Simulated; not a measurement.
# Ti2NCl2 MXene monolayer in a perpendicular field, part 2 of 2

Aim: how the Ti2NCl2 MXene monolayer screens a field along its normal, and what the field does to its bands. A positive field points along +c.

Plane-wave DFT, PBE-D3(BJ), built-in PAW.

So far. Step 2 (Relaxing the slab): The lattice constant a goes from 3.029 to 3.201 Å.

## Step 3: Single point, field 0

A sawtooth potential applies the field, turning back in the middle of the vacuum. With the dipole correction the typed value is the field outside the slab. The induced dipole is small, so the SCF threshold is tight.

The cell differs from the one that the last finished run ended in (c 42.751 → 23.391 Å).

input.yaml

```yaml
crystal:
  lattice:
    - [3.2006841117, 0.0, 0.0]
    - [-1.6003420558, 2.7718737502, 0.0]
    - [0.0, 0.0, 23.3908109401]
  atoms:
    - { symbol: Cl, position: [0.3333333333, 0.6666666667, 0.3847664804] }
    - { symbol: Ti, position: [0.6666666667, 0.3333333333, 0.4565463487] }
    - { symbol: "N", position: [0.0, 0.0, 0.5] }
    - { symbol: Ti, position: [0.3333333333, 0.6666666667, 0.5434536513] }
    - { symbol: Cl, position: [0.6666666667, 0.3333333333, 0.6152335196] }
kpoints:
  mp_grid: { grid: [18, 18, 1] }
  band_path:
    path: [[0, 0, 0], [0.5, 0, 0], [0.33333333, 0.33333333, 0], [0, 0, 0]]
    npoints: 16
hamiltonian:
  xc: pbe
  dispersion: d3bj
scf:
  occupations: { method: fermi_dirac, width: 0.02585 }
  convergence: { dr2_threshold: 1.0e-10 }
efield:
  axis: 3
  dipole_correction: true
  ramp_position: 0.97
  ramp_width: 0.06
  amplitude: 0
output:
  dos: { projected: true, e_range: [-6, 5] }
  write_potential: true
  write_density: true
  volumetric_format: npy
  elf: true
```

Command:

```bash
$ dft run input.yaml --threads 2 --pin off --max-ram 3072MiB --backend cpu --events-out ev --progress --plain --runs-dir out
```

Numbers of over 12 decimals in the logs are rounded to 6 here.

The program printed:

```text
[...]
Crystal: 5 atoms, lattice volume = 207.521 Å³
Basis set: ecut = 420 eV, 4123 PW (Γ)
Bands: 27, of which v1, the nominal top of the filled ones, is band 22 counted from 1 (21 counted from 0)
Symmetry: 6 space group operations
k-points: 37 of 324 (time reversal used)
[...]
SCF iter   1: F=—  HF=-7552.213994 eV  |F-HF|=—  |Δ(HF+E_count)|=         —  Δρ=4.39e-3  dr2=2.65e-1  ethr=1.77e-3  p=0.000 e·Å  D=3.36e-14 V/Å  ΔV_dip=-0.00 eV  dr2_dipole=1.15e-8  V_vac-E_F(+/−)=5.48/5.48 eV  ⟨swp⟩=9.2  Hψ=5341  notcnv=0
efield: sawtooth ramp at fractional position 0.9700 (set: `efield.ramp_position`, or a place that a band, a saddle search or an elastic batch's reference lends), width 0.0600; the density the first Hamiltonian is built on has a dipole p = 0.000 e·Å; the dipole correction subtracts the counter field D = 3.36e-14 V/Å, which shifts the + side's vacuum level by -0.00 eV against the − side's; the planar-averaged density in the ramp window peaks in size at 5.4e-6 e/Å³
[...]
SCF iter   2: F=—  HF=-7552.201140 eV  |F-HF|=—  |Δ(HF+E_count)|=   1.29e-2  Δρ=5.32e-3  dr2=1.30e-1  ethr=6.15e-4  p=-0.000 e·Å  D=-1.97e-5 V/Å  ΔV_dip=0.00 eV  dr2_dipole=3.30e-9  V_vac-E_F(+/−)=3.91/3.91 eV  ⟨swp⟩=2.5  Hψ=1876  notcnv=0  defer=23
[...]
SCF iter  10: F=-7552.169953 eV  HF=-7552.169953 eV  |F-HF|=5.18e-11  |Δ(HF+E_count)|=  3.56e-10  Δρ=7.95e-8  dr2=8.36e-12  ethr=1.00e-12  p=-0.000 e·Å  D=-6.67e-9 V/Å  ΔV_dip=0.00 eV  dr2_dipole=9.44e-16  V_vac-E_F(+/−)=4.28/4.28 eV  ⟨swp⟩=7.3  Hψ=2753  notcnv=0
SCF 1 converged in 10 iterations: F = -7552.169953 eV  dr2 = 8.36e-12
[...]
NSCF: frozen V_eff on 49 k-points
efield: sawtooth ramp at fractional position 0.9700 (kept from the solve that this one continues, or follows in the run), width 0.0600; the density the first Hamiltonian is built on has a dipole p = -0.000 e·Å; the dipole correction subtracts the counter field D = -6.67e-9 V/Å, which shifts the + side's vacuum level by +0.00 eV against the − side's; the planar-averaged density in the ramp window peaks in size at 2.6e-6 e/Å³
WARN: The output density's exchange-correlation potential varies sharply where the density is thin. Do not read a vacuum level from v_tot or v_xc, or from such a field of the output density. On a cell that repeats whose density bears no net charge and no dipole along the vacuum's axis use v_es (v_loc + v_h of the components); under efield.dipole_correction with no amplitude use v_es + v_field, which holds any externa [...]
SCF converged after 10 iterations
Free energy (F): -7552.169953 eV
[...]
Internal energy: -7552.164729 eV  (E = F + TS)
E sigma→0 (E₀):  -7552.167341 eV
Entropy (-TS):   -0.005224 eV (-1.045 meV/atom)
Fermi energy:    1.338928 eV
Dipole field:    D = 0.000000 V/Å  (p = 0.000000 e·Å, saw-weighted, corrected)
Work function:   Φ+ = 4.2756 eV   Φ− = 4.2756 eV
Levels:          The Fermi level and band energies are counted from a zero that moves with the ramp; work functions are not
[...]
--- Band table (eV; the first three rows and the last of 37) ---
  k-point 0: bands = [... 18 lower, -1.5844, -1.5844, 0.5982, 0.5982, 1.7537, 2.5563, 2.7210, 2.7210, ... 1 higher]
  k-point 1: bands = [... 18 lower, -1.7900, -1.6512, 0.5657, 0.6619, 1.7544, 2.4692, 2.7288, 2.8612, ... 1 higher]
  k-point 2: bands = [... 18 lower, -2.2398, -1.8198, 0.4397, 0.8301, 1.7577, 2.3626, 2.7496, 2.8663, ... 1 higher]
  k-point 36: bands = [... 18 lower, -3.9200, -3.2041, 1.2902, 1.2902, 1.3363, 3.1655, 3.1655, 3.2068, ... 1 higher]
```

Run time: 9.1 s. Hardware: 2 threads of Intel Xeon 6975P-C (Granite Rapids), shared host; peak memory 0.61 GiB.

Numbers from this step:

* energy at zero smearing: -7552.1673 eV
* work function, upper face: 4.276 eV
* dipole along the normal: 3.89e-8 e·Å

Running mean over a fixed 2.8 Å (it still follows the layers) of the planar mean; the ramp of the sawtooth is left out. Table of electron's electrostatic potential energy less the Fermi level by z:

```tsv
z (Å)	electron's electrostatic potential energy less the Fermi level (eV)
3	4.28
4	4.28
5	4.27
6	4.25
7	3.60
8	-0.736
9	-4.64
10	-8.81
11	-9.74
12	-10.6
13	-9.17
14	-6.68
15	-2.16
16	2.21
17	4.19
18	4.27
19	4.28
20	4.28
```

The density of states has structure finer than the step of the table below, so its rows give means over 0.2 eV, whole bins alone (the curve runs from -6 to 1.25 eV). Peaks (eV: height): -5.50: 10.6, -5.31: 31.8, -4.76: 12.2, -4.54: 12.2, 0.42: 10.3, 1.17: 7.70.

Density of states against energy, zero at the Fermi level; means over each step:

```tsv
energy (eV)	density of states (states/eV a cell)
-5.8	3.06
-5.6	5.98
-5.4	8.58
-5.2	5.37
-5.0	5.29
-4.8	7.55
-4.6	5.76
-4.4	5.73
-4.2	4.83
-4.0	3.65
-3.8	2.34
-3.6	1.89
-3.4	0.812
-3.2	0.560
-3.0	0.356
-2.8	0
-2.6	0
-2.4	0
-2.2	0.224
-2.0	1.02
-1.8	1.14
-1.6	1.29
-1.4	1.58
-1.2	2.21
-1.0	1.31
-0.8	0.940
-0.6	0.813
-0.4	1.93
-0.2	1.84
0.0	1.66
0.2	1.29
0.4	3.16
0.6	2.39
0.8	2.20
1.0	4.01
```

Projected DOS per atom over height of the atomic layer and energy from the Fermi level. Layers: Cl Ti N Ti Cl from below.

Ten even steps from '0' (0.00 states/eV) to '9' (2.04 states/eV), each cell a mean:
```
09190
05050
05050
03030
04040
02020
02020
03030
02020
02020
00000
00000
00000
10001
20002
50005
81318
82928
92729
63936
73937
51115
```
Columns: height of the atomic layer (Å) from 9 to 14.4 (not evenly spaced); rows upwards: energy from the Fermi level (eV) from -5.96 to 1.24.

Electronic bands along the path, in eV, zero at the Fermi level:

```tsv
point	band 19	band 20	band 21	band 22	band 23	band 24	band 25	band 26
Γ	-2.92	-2.92	-0.74	-0.74	0.41	1.22	1.38	1.38
halfway	-3.93	-3.65	-1.54	0.13	0.45	1.16	1.51	1.65
M	-4.27	-3.99	-2.18	1.06	1.23	1.73	1.78	1.80
halfway	-4.88	-4.54	-1.38	0.60	0.79	1.62	1.91	2.12
K	-5.26	-4.54	-0.05	-0.05	0.00	1.83	1.83	1.87
halfway	-4.31	-4.20	-1.19	-0.41	1.00	1.29	1.38	1.98
Γ	-2.92	-2.92	-0.74	-0.74	0.41	1.22	1.38	1.38
```

ELF in the ca plane at fractional y = 0.333, with atoms of Ti and Cl within 0.2 Å of it. It is the smooth field of the valence electrons, not physical close to the nuclei.

Values, 5 rows by 16 columns, each cell a mean:
```
0.00 0.00 0.00 0.00 0.03 0.25 0.27 0.40 0.28 0.20 0.50 0.83 0.72 0.15 0.00 0.00
0.00 0.00 0.00 0.00 0.00 0.03 0.10 0.38 0.38 0.20 0.63 0.57 0.83 0.24 0.01 0.00
0.00 0.00 0.00 0.00 0.04 0.25 0.27 0.42 0.28 0.19 0.50 0.82 0.73 0.16 0.00 0.00
0.00 0.00 0.00 0.01 0.18 0.67 0.67 0.16 0.44 0.21 0.17 0.41 0.21 0.02 0.00 0.00
0.00 0.00 0.00 0.01 0.18 0.69 0.69 0.16 0.46 0.21 0.16 0.38 0.19 0.02 0.00 0.00
```
Columns run along c (16.0 Å, from fractional 0.14 to 0.82 of the cell), rows up along a (3.2 Å). Atoms in or near the plane, at fractional coordinates: Ti at (0.46, 0.67), Cl at (0.62, 0.67).

Valence density in the ca plane at fractional y = 0.333, with atoms of Ti and Cl within 0.2 Å of it. It is the smooth field of the valence electrons, not physical close to the nuclei.

Values in e/Å³, 5 rows by 16 columns, each cell a mean:
```
0.0 0.0 0.0 0.0 0.0 0.1 0.2 2.2 1.0 0.2 0.5 1.3 0.3 0.0 0.0 0.0
0.0 0.0 0.0 0.0 0.0 0.0 0.2 6.7 2.8 0.2 0.7 1.1 0.7 0.0 0.0 0.0
0.0 0.0 0.0 0.0 0.0 0.1 0.2 2.4 1.0 0.2 0.5 1.3 0.3 0.0 0.0 0.0
0.0 0.0 0.0 0.0 0.0 0.3 0.4 0.2 0.4 0.4 0.2 0.2 0.1 0.0 0.0 0.0
0.0 0.0 0.0 0.0 0.0 0.3 0.5 0.2 0.4 0.4 0.2 0.2 0.1 0.0 0.0 0.0
```
Columns run along c (16.0 Å, from fractional 0.14 to 0.82 of the cell), rows up along a (3.2 Å). Atoms in or near the plane, at fractional coordinates: Ti at (0.46, 0.67), Cl at (0.62, 0.67).

Electrostatic potential energy in the ca plane at fractional y = 0.333, with atoms of Ti and Cl within 0.2 Å of it. With pseudopotentials it is smooth inside the atoms' cores, unlike the true potential.

Values in eV, 5 rows by 16 columns, each cell a mean:
```
  6   6   6   6   6   6   4   1 -19 -18  -1  -2 -22  -5   5   6
  6   6   6   6   6   6   5   0 -31 -30   0  -3 -37 -17   5   6
  6   6   6   6   6   6   4   1 -20 -19  -1  -2 -23  -6   5   6
  6   6   6   6   6   5   3  -2  -1  -1  -6  -6   1   4   5   6
  6   6   6   6   6   5   3  -2  -1  -1  -6  -6   1   4   6   6
```
Columns run along c (16.0 Å, from fractional 0.08 to 0.76 of the cell; values clipped at the 3rd and 97th percentile), rows up along a (3.2 Å). Atoms in or near the plane, at fractional coordinates: Ti at (0.46, 0.67), Cl at (0.62, 0.67).

The work function of the upper face is 4.28 eV.

## Step 4: Atoms held, field 0.1 V/Å

input.yaml: that of step 3 with these lines changed.

```diff
@@ -27,5 +27,4 @@
   ramp_width: 0.06
-  amplitude: 0
+  amplitude: 0.1
 output:
-  dos: { projected: true, e_range: [-6, 5] }
   write_potential: true
@@ -33,2 +32 @@
   volumetric_format: npy
-  elf: true
```

The program printed:

```text
[...]
Crystal: 5 atoms, lattice volume = 207.521 Å³
Basis set: ecut = 420 eV, 4123 PW (Γ)
Bands: 27, of which v1, the nominal top of the filled ones, is band 22 counted from 1 (21 counted from 0)
Symmetry: 6 space group operations
k-points: 37 of 324 (time reversal used)
[...]
k-point 0: bands = [... 18 lower, -1.5840, -1.5840, 0.5980, 0.5980, 1.7534, 2.5561, 2.7207, 2.7207, ... 1 higher]
  k-point 1: bands = [... 18 lower, -1.7894, -1.6506, 0.5654, 0.6617, 1.7541, 2.4689, 2.7285, 2.8609, ... 1 higher]
  k-point 2: bands = [... 18 lower, -2.2411, -1.8191, 0.4394, 0.8299, 1.7574, 2.3623, 2.7493, 2.8660, ... 1 higher]
  k-point 36: bands = [... 18 lower, -3.9021, -3.2043, 1.2880, 1.2918, 1.3360, 3.1652, 3.1654, 3.2065, ... 1 higher]
[key lines of the parts left out:]
SCF converged after 12 iterations
Free energy (F): -7552.171615 eV
Fermi energy:    1.338663 eV
Dipole field:    D = 0.028983 V/Å  (p = 0.033239 e·Å, saw-weighted, corrected)
```

Elapsed: 11 s, on 2 threads; peak memory 0.58 GiB; 21 s of CPU time.

The dipole is 0.0332 e·Å.

## Step 5: Atoms held, field -0.1 V/Å

input.yaml: that of step 4 with these lines changed.

```diff
@@ -27,3 +27,3 @@
   ramp_width: 0.06
-  amplitude: 0.1
+  amplitude: -0.1
 output:
```

The program printed:

```text
[...]
Crystal: 5 atoms, lattice volume = 207.521 Å³
Basis set: ecut = 420 eV, 4123 PW (Γ)
Bands: 27, of which v1, the nominal top of the filled ones, is band 22 counted from 1 (21 counted from 0)
Symmetry: 6 space group operations
k-points: 37 of 324 (time reversal used)
[...]
k-point 0: bands = [... 18 lower, -1.5840, -1.5840, 0.5980, 0.5980, 1.7534, 2.5561, 2.7207, 2.7207, ... 1 higher]
  k-point 1: bands = [... 18 lower, -1.7894, -1.6506, 0.5654, 0.6617, 1.7541, 2.4689, 2.7285, 2.8609, ... 1 higher]
  k-point 2: bands = [... 18 lower, -2.2411, -1.8191, 0.4394, 0.8299, 1.7574, 2.3623, 2.7493, 2.8660, ... 1 higher]
  k-point 36: bands = [... 18 lower, -3.9021, -3.2043, 1.2880, 1.2918, 1.3360, 3.1652, 3.1654, 3.2065, ... 1 higher]
[key lines of the parts left out:]
SCF converged after 12 iterations
Free energy (F): -7552.171615 eV
Fermi energy:    1.338663 eV
Dipole field:    D = -0.028983 V/Å  (p = -0.033239 e·Å, saw-weighted, corrected)
```

The job ended after 10 s (2 threads; peak memory 0.59 GiB).

The dipole is -0.0332 e·Å.

## Step 6: Response, atoms held

This step: plane-wave DFT, PBE-D3(BJ), built-in PAW; response to a field along the normal, atoms held.

The dipoles give the slope, and the difference of two potentials shows where the field is screened.

This step gave:

```yaml
equivalent_conductor_thickness_p_eps_0ae: 6.779 Å
distance_between_the_outer_atoms: 5.391 Å
```

Dipole of the cell against applied field:

```tsv
applied field (V/Å)	dipole of the cell (e·Å)
-0.1000	-0.0332
0.0000	3.9e-8
0.1000	0.0332
```

Local field over the applied field, running mean. From the potentials at -0.1 and 0.1 V/Å; running mean over 2.5 Å. Local field over applied field against z:

```tsv
z (Å)	local field over applied field
4.5	1.000
5.0	0.999
5.5	0.995
6.0	0.984
6.5	0.949
7.0	0.866
7.5	0.721
8.0	0.545
8.5	0.371
9.0	0.237
9.5	0.150
10.0	0.103
10.5	0.0819
11.0	0.0678
11.5	0.0474
12.0	0.0510
12.5	0.0715
13.0	0.0851
13.5	0.111
14.0	0.166
14.5	0.262
15.0	0.407
15.5	0.585
16.0	0.756
16.5	0.889
17.0	0.960
17.5	0.987
18.0	0.996
18.5	0.999
19.0	1.000
```

Electrons, planar mean, per unit field. The induced electron density by z:

```tsv
z (Å)	induced electron density (e/Å³ per V/Å)
4.5	1.4e-6
5.0	5.2e-6
5.5	1.9e-5
6.0	6.6e-5
6.5	2.2e-4
7.0	6.8e-4
7.5	0.00188
8.0	0.00365
8.5	0.00278
9.0	0.00111
9.5	-4.7e-4
10.0	-0.00110
10.5	0.00142
11.0	7.2e-4
11.5	1.2e-4
12.0	-2.3e-4
12.5	-0.00113
13.0	-8.3e-4
13.5	0.00133
14.0	5.3e-5
14.5	-0.00140
15.0	-0.00329
15.5	-0.00334
16.0	-0.00154
16.5	-5.4e-4
17.0	-1.7e-4
17.5	-5.1e-5
18.0	-1.4e-5
18.5	-4.0e-6
19.0	-1.1e-6
```

By hand: between -0.1 and 0.1 V/Å the dipole changes by 0.06648 e·Å, a slope of 0.3324 e·Å²/V. A perfect conductor of thickness t has p = ε₀AEt, so t = 180.95 × 0.3324 / 8.872 = 6.78 Å (e/ε₀ = 180.95 V·Å, A in Å²).

The induced dipole is that of a conductor 6.78 Å thick.

## Step 7: Results

| Quantity | Value |
| --- | --- |
| gap without field | none |
| work function, upper face | 4.28 eV |
| equivalent conductor thickness, atoms held | 6.78 Å |

**Reading.** The induced dipole equals that of a perfect conductor 6.78 Å thick, while the outer atoms lie 5.39 Å apart. There is no gap over 0.03 eV, with or without the field. The first relaxation ran with spin and lost its moment, and the later runs have none; other magnetic states were not tried. The MXene's terminations sit over the metal atoms of its far layer; the site over carbon or nitrogen, which some compounds prefer, was not run.

[Logs are printed without paths, hosts, clocks, repeated set-up lines and the standing remarks that a program may print on its own settings, such as how far it seeks lower states.]

[Hosts, paths, dates, database ids (printed as entryN), source tags and the programs' standing remarks are cut or masked in the printed files.]

[Maps of the electrostatic potential energy from the program leave out the sawtooth potential of an applied field or a dipole correction, so their vacuum need not be flat; planar profiles and work functions include it.]

[The density of states shown here was stored with 400 of the rows of the run's finer table, so its peaks can read low, often by over a quarter, or be missed, and its means over a window can be off by a tenth or more.]
